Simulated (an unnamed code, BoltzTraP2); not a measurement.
# Sr2TeSe (invented, started as CuAu-ordered zincblende): deformation potentials from strained cells

Aim: how do the band edges of Sr2TeSe (invented, started as CuAu-ordered zincblende) move and split under small strains? The cell was relaxed beforehand at this level; its volume lies 13.7 % under that of the starting entry.

Main program and level: unnamed code; DFT PBEsol, scalar-relativistic, plane waves, PAW.

## 1. The starting structure

It takes space group P-4m2 (No. 115, tetragonal). Conventional cell: a = 5.028 Å, b = 5.028 Å, c = 7.085 Å, α = 90.00°, β = 90.00°, γ = 90.00°. Nearest to Se lie 4 Sr at 2.99 Å. Te has 4 Sr at 3.17 Å nearest. Sr has 2 Se at 2.99 Å and 2 Te at 3.17 Å nearest. Farther neighbours and most contacts between anions are not listed.

## 2. Tight relaxation

The runs that follow take small differences, which need a base closer to rest than an ordinary relaxation gives.

The input, input.yaml:

```yaml
crystal:
  lattice:
    - [5.0279349208, 0.0, 0.0]
    - [0.0, 5.0279349208, 0.0]
    - [0.0, 0.0, 7.0851775202]
  atoms:
    - { symbol: Se, position: [0.0, 0.0, 0.0] }
    - { symbol: Te, position: [0.5, 0.5, 0.5] }
    - { symbol: Sr, position: [0.0, 0.5, 0.2283973019] }
    - { symbol: Sr, position: [0.5, 0.0, 0.7716026981] }
kpoints:
  mp_grid: { grid: [6, 6, 4] }
hamiltonian:
  xc: pbesol
scf:
  occupations: { method: fixed }
output:
  forces: true
  stress: true
  eigenvalues: true
relax:
  adjacent_minimum: "off"
  f_tol: 0.001
  max_steps: 60
  cell: { stress_tol: 0.01 }
```

Command:

```console
dft run input.yaml --threads 2 --pin off --max-ram 5120MiB --backend cpu --events-out ev --progress --plain --runs-dir out
```

Numbers of over 12 decimals in the logs are rounded to 6 here.

The log of the run:

```text
Engine: dft, aarch64-unknown-linux-gnu
Pseudopotentials: kind: paw
Pseudopotential: Se, paw, valence charge 16, recommended cutoff 420 eV (normal), Se.paw
Pseudopotential: Te, paw, valence charge 16, recommended cutoff 420 eV (normal), Te.paw
Pseudopotential: Sr, paw, valence charge 10, recommended cutoff 420 eV (normal), Sr.paw
Functional definition: PBEsol
  exchange = pbesol_x
[...]
F+E_penalty+E_count = -19316.40720383 eV   max|allowed force component| = 1.036e-4 eV/Å   (the final SCF, on the basis selected at the relaxed cell)
  cell:  # Å, volume = 179.0394 Å³
    - [5.056282, 0, 3.9783798642003e-18]
    - [0, 5.056282, 0]
    - [5.606183855729654e-18, 0, 7.003030]
  atoms:
    - { symbol: Se, position: [0, 0, 0] }
    - { symbol: Te, position: [0.5, 0.5, 0.5] }
    - { symbol: Sr, position: [0, 0.5, 0.227801] }
    - { symbol: Sr, position: [0.5, 0, 0.772199] }
[key lines of the parts left out:]
SCF converged after 7 iterations
Free energy (F): -19316.407204 eV
Fermi energy:    3.366542 eV
P = ⅓ Tr σ = -0.0004 GPa (-0.004 kbar)
```

Wall time 44 s (2 threads of Arm Neoverse V2, shared host); peak memory 0.48 GiB; 88 s of CPU time.

The steps of the relaxation:

```tsv
step	energy less that of the first step (eV)	largest force component (eV/Å)	pressure (GPa)	volume (Å³)
1	0.0000	0.0005	0.00	179.11
2	0.0000	0.0002	0.00	179.11
3	-0.0001	0.0029	0.00	179.04
4	-0.0001	0.0005	0.00	179.05
5	-0.0001	0.0001	0.00	179.04
6*	-0.0001	0.0001	0.00	179.04
```

Relaxation steps marked * repeat the geometry before them on a plane-wave basis chosen anew for their cell, so energy and pressure can jump there.

Forces are held to the 8 operations that the run works with; a distortion that breaks them can't arise in this run.

```tsv
conventional cell, symmetrised	before	after	change
a (Å)	5.028	5.056	+0.6 %
b (Å)	5.028	5.056	+0.6 %
c (Å)	7.085	7.003	-1.2 %
volume (Å³/atom)	44.78	44.76	-0.0 %
```

Numbers from this step:

```
free energy                         : -19316.4072 eV
pressure                            : -4.27e-4 GPa
energy per atom                     : -4829.1018 eV
volume per atom                     : 44.76 Å³
VBM k                               : 0, -0.5, 0
CBM k                               : 0, 0, 0
gap on the ground-state mesh        : 2.326 eV
direct gap on the ground-state mesh : 2.365 eV
```

## 3. Curvature at the band edges

Central differences along 13 directions give the curvature at each extremum. Two step lengths are used, which the caption names.

The input, input.yaml:

```yaml
crystal:
  lattice:
    - [5.0562819386, 0.0, 0.0]
    - [0.0, 5.0562819386, 0.0]
    - [0.0, 0.0, 7.0030301264]
  atoms:
    - { symbol: Se, position: [0.0, 0.0, 0.0] }
    - { symbol: Te, position: [0.5, 0.5, 0.5] }
    - { symbol: Sr, position: [0.0, 0.5, 0.2278011596] }
    - { symbol: Sr, position: [0.5, 0.0, 0.7721988404] }
kpoints:
  mp_grid: { grid: [6, 6, 4] }
hamiltonian:
  xc: pbesol
scf:
  occupations: { method: gaussian, width: 0.01 }
  n_extra_bands: 10
output:
  eigenvalues: true
  eigenstates:
    kpoints:
      - [0.0, 0.0, 0.0]
      - [0.006437858, 0.0, 0.0]
      - [0.0, 0.006437858, 0.0]
      - [0.0, 0.0, 0.008916535]
      - [0.004552253, 0.004552253, 0.0]
      - [0.004552253, -0.004552253, 0.0]
      - [0.004552253, 0.0, 0.006304942]
      - [0.004552253, 0.0, -0.006304942]
      [... 204 more points cut here ...]
checkpoint:
  read: start.run
  write: ck
  compress: false
  write_wavefunctions: false
  write_every: 100000
```

The log of the run:

```text
Warning: checkpoint.read: basis.xc_grid differs: saved 2, current 1 (points along each axis for each point of the dense box; where the key is left out runs that use forces, runs that use the stress, dielectric runs by a finite field, finite-displacement phonons, runs of phonons.displacement_patterns under a GGA or a meta-GGA, phonons by method: dfpt, dielectric runs by the response, runs on support functions, runs on [...]
[...]
--- Band table (eV; the first three rows and the last of 30) ---
  k-point 0: bands = [... 22 lower, 2.7447, 2.9396, 3.3275, 3.3275, 5.6924, 6.5150, 7.6946, 8.2850, ... 6 higher]
  k-point 1: bands = [... 22 lower, 2.7501, 2.7501, 3.3076, 3.3076, 6.2501, 6.7109, 8.0691, 8.1182, ... 6 higher]
  k-point 2: bands = [... 22 lower, 2.7559, 2.7559, 3.2875, 3.2875, 6.9601, 7.0787, 7.9516, 8.0111, ... 6 higher]
  k-point 29: bands = [... 22 lower, 2.6935, 2.6935, 3.0982, 3.1835, 6.4112, 6.7196, 7.7428, 7.7428, ... 6 higher]
[key lines of the parts left out:]
SCF converged after 2 iterations
Free energy (F): -19316.407226 eV
Fermi energy:    4.529510 eV
```

Run time: 56 s. Hardware: 2 threads; peak memory 0.85 GiB; 1.9 min of CPU time.

Numbers from this step:

* gap: 2.326 eV
* least direct gap at the extrema: 2.365 eV

Principal masses from central differences at 0.008 and 0.03 1/Å; none where several bands meet, where no mass tensor could be fitted or where the gap at the point is too small for a parabola. Band extrema:

```tsv
band	point	k1	k2	k3	valleys in the zone	degeneracy	E - E_VBM (eV)	direct gap there (eV)	m1 (m_e)	m2 (m_e)	m3 (m_e)	DOS mass of one valley (m_e)	conductivity mass (m_e)	non-parabolicity (1/eV)
conduction	Γ	0	0	0	1	1	2.326	2.365	0.289	0.361	0.361	0.335	0.333	-
conduction	M	-0.5	-0.5	0	1	1	2.855	3.005	1.71	2.25	2.25	2.05	2.04	-
valence	X	0	-0.5	0	2	1	0	3.705	1.95	8.3	12.7	5.91	4.22	-
valence	M	-0.5	-0.5	0	1	1	-0.15	3.005	1.63	1.63	9.86	2.96	2.25	-
```

The refined gap is 2.326 eV, within a few meV of the value on the ground-state mesh. Spin–orbit coupling is left out, and with these heavy atoms it can move the edges and change the masses.

## 4. Strained cell: uniform, +0.5 %

Uniform scaling of the cell gives the volume potentials and the stiffness against it.

The cell differs from the one that the last finished run ended in (a 5.056 → 5.082 Å, b 5.056 → 5.082 Å, c 7.003 → 7.038 Å).

The input, input.yaml:

```yaml
crystal:
  lattice:
    - [5.0815633483, 0.0, 0.0]
    - [0.0, 5.0815633483, 0.0]
    - [0.0, 0.0, 7.038045277]
  atoms:
    - { symbol: Se, position: [0.0, 0.0, 0.0] }
    - { symbol: Te, position: [0.5, 0.5, 0.5] }
    - { symbol: Sr, position: [0.0, 0.5, 0.2278011596] }
    - { symbol: Sr, position: [0.5, 0.0, 0.7721988404] }
kpoints:
  mp_grid: { grid: [4, 4, 4] }
hamiltonian:
  xc: pbesol
scf:
  occupations: { method: gaussian, width: 0.01 }
  n_extra_bands: 7
output:
  forces: true
  stress: true
  eigenvalues: true
  eigenstates:
    kpoints: [[0.0, 0.0, 0.0], [0.5, 0.5, 0.0], [0.0, 0.5, 0.0], [0.5, 0.0, 0.0]]
  write_potential: true
  volumetric_format: npy
relax:
  adjacent_minimum: "off"
  f_tol: 0.002
  max_steps: 30
```

The log of the run:

```text
[...]
k-point 17: bands = [... 22 lower, 2.5941, 2.5941, 2.9878, 3.0699, 6.3043, 6.6118, 7.6164, 7.6164, ... 3 higher]
--- Relaxed structure (3 steps of the walk, 3 accepted, 0 SCFs on fresh bases) ---
  F+E_penalty+E_count = -19316.40318657 eV   max|allowed force component| = 2.447e-5 eV/Å
  atoms:
    - { symbol: Se, position: [0, 0.0, 0.0] }
    - { symbol: Te, position: [0.5, 0.5, 0.5] }
    - { symbol: Sr, position: [0, 0.5, 0.227974] }
    - { symbol: Sr, position: [0.5, 0.0, 0.772026] }
[key lines of the parts left out:]
SCF converged after 5 iterations
Free energy (F): -19316.403187 eV
Fermi energy:    4.407483 eV
P = ⅓ Tr σ = -0.3791 GPa (-3.791 kbar)
```

It took 14 s on 2 threads; peak memory 0.44 GiB; 27 s of CPU time.

No atom moved by 0.005 Å in the relaxation.

A gap read on the k-mesh alone can miss the band edges.

From the run's Fermi level; bands 1 to 26 are filled. Levels at the listed points:

```tsv
k1	k2	k3	band 24 (eV)	band 25 (eV)	band 26 (eV)	band 27 (eV)	band 28 (eV)	band 29 (eV)
0	0	0	-1.566	-1.192	-1.192	1.151	1.994	3.154
0.5	0.5	0	-1.339	-1.339	-1.304	1.707	1.995	3.178
0	0.5	0	-1.742	-1.667	-1.151	2.541	3.173	3.175
0.5	0	0	-1.742	-1.667	-1.151	2.541	3.173	3.175
```

The pressure is -0.38 GPa.

## 5. Strained cell: uniform, -0.5 %

The opposite sign, so that central differences cancel the even orders.

The cell differs from the one that the last finished run ended in (a 5.082 → 5.031 Å, b 5.082 → 5.031 Å, c 7.038 → 6.968 Å).

Edit input.yaml of step 4 so:

```diff
@@ -2,5 +2,5 @@
   lattice:
-    - [5.0815633483, 0.0, 0.0]
-    - [0.0, 5.0815633483, 0.0]
-    - [0.0, 0.0, 7.038045277]
+    - [5.0310005289, 0.0, 0.0]
+    - [0.0, 5.0310005289, 0.0]
+    - [0.0, 0.0, 6.9680149758]
   atoms:
```

The log of the run:

```text
[...]
Crystal: 4 atoms, lattice volume = 176.367 Å³
Basis set: ecut = 420 eV, 3467 PW (Γ), exchange–correlation on 72×72×96 points (8 copies of the dense FFT grid, shifted against one another)
Bands: 33, of which v1, the nominal top of the filled ones, is band 26 counted from 1 (25 counted from 0)
Symmetry: 8 space group operations
[...]
k-point 17: bands = [... 22 lower, 2.7962, 2.7962, 3.2115, 3.3013, 6.5210, 6.8292, 7.8722, 7.8722, ... 3 higher]
--- Relaxed structure (3 steps of the walk, 3 accepted, 0 SCFs on fresh bases) ---
  F+E_penalty+E_count = -19316.40308405 eV   max|allowed force component| = 5.891e-5 eV/Å
  atoms:
    - { symbol: Se, position: [0, 0.0, 0.0] }
    - { symbol: Te, position: [0.5, 0.5, 0.500000] }
    - { symbol: Sr, position: [0, 0.5, 0.227681] }
    - { symbol: Sr, position: [0.5, 0.0, 0.772319] }
[key lines of the parts left out:]
SCF converged after 4 iterations
Free energy (F): -19316.403084 eV
Fermi energy:    4.654868 eV
P = ⅓ Tr σ = 0.4058 GPa (4.058 kbar)
```

It took 13 s on 2 threads; peak memory 0.44 GiB; 26 s of CPU time.

Hardly anything moved in the relaxation; the energy changed by under 0.2 meV an atom.

From the run's Fermi level; bands 1 to 26 are filled. Levels at the listed points:

```tsv
k1	k2	k3	band 24 (eV)	band 25 (eV)	band 26 (eV)	band 27 (eV)	band 28 (eV)	band 29 (eV)
0	0	0	-1.614	-1.212	-1.212	1.175	1.977	3.176
0.5	0.5	0	-1.359	-1.359	-1.321	1.677	1.959	3.197
0	0.5	0	-1.788	-1.707	-1.175	2.544	3.165	3.186
0.5	0	0	-1.788	-1.707	-1.175	2.544	3.165	3.186
```

The pressure is 0.41 GPa.

## 6. Strained cell: along x, +0.5 %

A stretch along x gives the potentials and stresses for that axis.

The cell differs from the one that the last finished run ended in (a 5.031 → 5.082 Å, b 5.031 → 5.056 Å, c 6.968 → 7.003 Å).

Edit input.yaml of step 5 so:

```diff
@@ -2,5 +2,5 @@
   lattice:
-    - [5.0310005289, 0.0, 0.0]
-    - [0.0, 5.0310005289, 0.0]
-    - [0.0, 0.0, 6.9680149758]
+    - [5.0815633483, 0.0, 0.0]
+    - [0.0, 5.0562819386, 0.0]
+    - [0.0, 0.0, 7.0030301264]
   atoms:
```

The log of the run:

```text
[...]
Crystal: 4 atoms, lattice volume = 179.935 Å³
Basis set: ecut = 420 eV, 3531 PW (Γ), exchange–correlation on 72×72×96 points (8 copies of the dense FFT grid, shifted against one another)
Bands: 33, of which v1, the nominal top of the filled ones, is band 26 counted from 1 (25 counted from 0)
Symmetry: 4 space group operations
[...]
k-point 26: bands = [... 22 lower, 2.6571, 2.6630, 3.0632, 3.1460, 6.3780, 6.6866, 7.6909, 7.7047, ... 3 higher]
--- Relaxed structure (3 steps of the walk, 3 accepted, 0 SCFs on fresh bases) ---
  F+E_penalty+E_count = -19316.40598532 eV   max|allowed force component| = 7.299e-4 eV/Å
  atoms:
    - { symbol: Se, position: [0.0, 0.0, -0.000623735] }
    - { symbol: Te, position: [0.5, 0.5, 0.499461] }
    - { symbol: Sr, position: [0.0, 0.5, 0.228376] }
    - { symbol: Sr, position: [0.5, 0.0, 0.772787] }
[key lines of the parts left out:]
SCF converged after 4 iterations
Free energy (F): -19316.405985 eV
Fermi energy:    4.491223 eV
P = ⅓ Tr σ = -0.1316 GPa (-1.316 kbar)
```

The job ended after 20 s (2 threads; peak memory 0.47 GiB).

No atom moved by 0.005 Å in the relaxation.

From the run's Fermi level; bands 1 to 26 are filled. Levels at the listed points:

```tsv
k1	k2	k3	band 24 (eV)	band 25 (eV)	band 26 (eV)	band 27 (eV)	band 28 (eV)	band 29 (eV)
0	0	0	-1.582	-1.214	-1.194	1.157	1.987	3.159
0.5	0.5	0	-1.351	-1.345	-1.311	1.693	1.98	3.179
0	0.5	0	-1.765	-1.682	-1.172	2.549	3.153	3.185
0.5	0	0	-1.756	-1.681	-1.157	2.522	3.161	3.177
```

## 7. Strained cell: along x, -0.5 %

The opposite sign, so that central differences cancel the even orders.

The cell differs from the one that the last finished run ended in (a 5.082 → 5.031 Å).

Edit input.yaml of step 6 so:

```diff
@@ -2,3 +2,3 @@
   lattice:
-    - [5.0815633483, 0.0, 0.0]
+    - [5.0310005289, 0.0, 0.0]
     - [0.0, 5.0562819386, 0.0]
```

The log of the run:

```text
[...]
Crystal: 4 atoms, lattice volume = 178.144 Å³
Basis set: ecut = 420 eV, 3507 PW (Γ), exchange–correlation on 72×72×96 points (8 copies of the dense FFT grid, shifted against one another)
Bands: 33, of which v1, the nominal top of the filled ones, is band 26 counted from 1 (25 counted from 0)
Symmetry: 4 space group operations
[...]
k-point 26: bands = [... 22 lower, 2.7254, 2.7317, 3.1336, 3.2228, 6.4455, 6.7532, 7.7809, 7.7957, ... 3 higher]
--- Relaxed structure (3 steps of the walk, 3 accepted, 0 SCFs on fresh bases) ---
  F+E_penalty+E_count = -19316.40595742 eV   max|allowed force component| = 1.142e-3 eV/Å
  atoms:
    - { symbol: Se, position: [0.0, 0.0, 0.000634827] }
    - { symbol: Te, position: [0.5, 0.5, 0.500543] }
    - { symbol: Sr, position: [0.0, 0.5, 0.227249] }
    - { symbol: Sr, position: [0.5, 0.0, 0.771573] }
[key lines of the parts left out:]
SCF converged after 4 iterations
Free energy (F): -19316.405957 eV
Fermi energy:    4.576710 eV
P = ⅓ Tr σ = 0.1344 GPa (1.344 kbar)
```

It took 20 s on 2 threads; peak memory 0.47 GiB; 39 s of CPU time.

Hardly anything moved in the relaxation; the energy changed by under 0.2 meV an atom.

From the run's Fermi level; bands 1 to 26 are filled. Levels at the listed points:

```tsv
k1	k2	k3	band 24 (eV)	band 25 (eV)	band 26 (eV)	band 27 (eV)	band 28 (eV)	band 29 (eV)
0	0	0	-1.605	-1.217	-1.196	1.161	1.976	3.164
0.5	0.5	0	-1.362	-1.355	-1.322	1.683	1.967	3.183
0	0.5	0	-1.773	-1.699	-1.161	2.528	3.168	3.178
0.5	0	0	-1.782	-1.701	-1.176	2.555	3.153	3.193
```

(Part 1 of 2 ends here.)

[Launcher and loader lines and one remark on files are left out of these logs.]

[Logs are printed without paths, hosts, clocks, repeated set-up lines and the standing remarks that a program may print on its own settings, such as how far it seeks lower states.]

[Hosts, paths, dates, database ids (printed as entryN), source tags and the programs' standing remarks are cut or masked in the printed files.]
